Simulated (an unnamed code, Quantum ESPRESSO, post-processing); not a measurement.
## Pt chain with one P atom in line: ballistic transmission

The cell holds 15 atoms: 14 Pt and 1 P. Cell: a = 7.500 Å, b = 7.500 Å, c = 35.624 Å, α = 90.0°, β = 90.0°, γ = 90.0°. Regions: left lead, 7 atoms (7 Pt); channel, 1 atom (1 P); right lead, 7 atoms (7 Pt). Vacuum lies along a and b. The structure is stacked along c, and the current runs across the ab planes.

| Property | Result |
| --- | --- |
| method | plane-wave DFT, PBE, GBRV ultrasoft pseudopotentials (and 3 further levels or steps) |
| program | Quantum ESPRESSO 7.5, the unnamed code and post-processing |
| settings of one run | cutoff 34 Ry, smearing, Marzari-Vanderbilt smearing, smearing width 0.01 Ry, SCF threshold 1.00e-7 Ry, gbrv-pbe-1.5 potentials, 1×1×3 k-mesh, mpi ranks 4, pools 1, omp threads 1 |
| notes | The program’s warnings: large negative density. The geometry is as built, not relaxed, and the leads are short. The chain ran without spin polarisation; chains of d metals can be magnetic. Spin-orbit coupling is left out; depending on the atoms that carry the levels of interest, it can split and shift them by tenths of an eV to an eV or more. |
| conductance from T at the Fermi level, a cell (G₀ = 2e²/h) | 2.33 G₀ |
| lead channels per spin | 4.00 |
| the same conductance by the unnamed code | 2.30 G₀ |

The junction conducts 2.33 G₀ a cell at the Fermi level (PBE, GBRV ultrasoft). At the Fermi level the junction passes 58 % of what the leads offer.

Wall times in the study that this comes from, which may hold more runs than are used here (PBE, PPt14, 15 atoms), on shared hosts:

| program | run | k-mesh | cutoff | hardware | wall time |
| --- | --- | --- | --- | --- | --- |
| unnamed code | SCF and transmission | 1×1×4 | 420 eV | 4 threads of Arm Neoverse V2 | 49 s |

Each time is that of one step. Some steps read the files of earlier runs, which need not all be listed here.

[Hosts, paths, dates, database ids (printed as entryN), source tags and the programs' standing remarks are cut or masked in the printed files.]

[Maps of the electrostatic potential energy from the unnamed code leave out the sawtooth potential of an applied field or a dipole correction, so their vacuum need not be flat; planar profiles and work functions include it.]
